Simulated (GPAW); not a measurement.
# RhCl3 monolayer: dipole along the normal against field, fitted and tested on a withheld row

System: RhCl3 monolayer, 6 Cl and 2 Rh in the cell. Cell as run: a = 6.082, b = 6.082, c = 18.634 Å, angles 90.0, 90.0, 120.0°, 8 atoms. From the study “RhCl3 monolayer in an electric field”.

Method: GPAW, PAW setups; layer in a repeated cell with vacuum, relaxation of atoms and in-plane cell; induced dipole against applied field (GPAW 26.7.0). Settings shared by all rows: cutoff 400 eV. The levels nearest the Fermi level on the mesh lie 1.62 eV apart, so the slab is gapped there: the smearing puts the Fermi level inside the gap, and from either face the ionisation energy is the work function plus 0.78 eV. Both are Kohn-Sham levels on the mesh, and semilocal gaps are too small, so the affinity tends to come out too large and the ionisation energy too small. The layer's cell and atoms come from the relaxation; spin-orbit coupling and temperature are left out.

Results; the value marked ? is withheld:

```csv
field (V/Å),dipole along the normal (e·Å)
-0.2,-0.1453
-0.1,?
-0.05,-0.0363
0,-0.0005
0.05,0.0363
0.1,0.0726
0.2,0.1453
0.3,0.2180
```

Q: Choose a law, fit it, and give the withheld dipole along the normal (field = -0.1 V/Å).

**Law.** In a weak field the induced dipole is proportional to the field, so the points should lie on a straight line whose intercept is the permanent dipole. In symbols, p = c0 + c1 F, with dipole along the normal in e·Å.

**Fit.** Least squares on 7 rows: the means are 0.0571429 for F and 0.0414429 for the value; the sums about the means are Sxx = 0.162143 and Sxy = 0.117833. So c1 = Sxy/Sxx = 0.726722 and c0 = 0.0414429 − c1 × 0.0571429 = -8.4141e-5.

| field (V/Å) | computed | fit | computed − fit |
| --- | --- | --- | --- |
| -0.2 | -0.1453 | -0.14543 | 0.00013 |
| -0.05 | -0.0363 | -0.03642 | 0.00012 |
| 0 | -0.0005 | -0.00008 | -0.00042 |
| 0.05 | 0.0363 | 0.03625 | 0.00005 |
| 0.1 | 0.0726 | 0.07259 | 0.00001 |
| 0.2 | 0.1453 | 0.14526 | 0.00004 |
| 0.3 | 0.2180 | 0.21793 | 0.00007 |

The slope, 0.727 e Å²/V, is the response of the cell; times 14.40 eV Å it is a polarisability volume α of 10.5 Å³. Over the cell's area of 32.04 Å², 4πα/A = 4.1 Å, which in a slab model is d (1 − 1/ε).

**Prediction.** At field = -0.1 V/Å the law predicts -0.07276 e·Å. The computed value is -0.0726 e·Å, 0.00016 above the prediction (0.2 % of it). The row lies between fitted rows, so this is an interpolation. The miss is about equal to the rms residual of the fit, 0.00017.

Wall times in the study that this comes from, which may hold more runs than are used here (GPAW, whole script, PBE, RhCl3, 8 atoms, k-mesh 6×6, cutoff 400 eV): 8 runs, 72 s to 3.6 min each, on 1 thread of AMD EPYC 9R14 (Zen 4), shared host.

[Logs are printed without paths, hosts, clocks, repeated set-up lines and the standing remarks that a program may print on its own settings, such as how far it seeks lower states.]

[Hosts, paths, dates, database ids (printed as entryN), source tags and the programs' standing remarks are cut or masked in the printed files.]
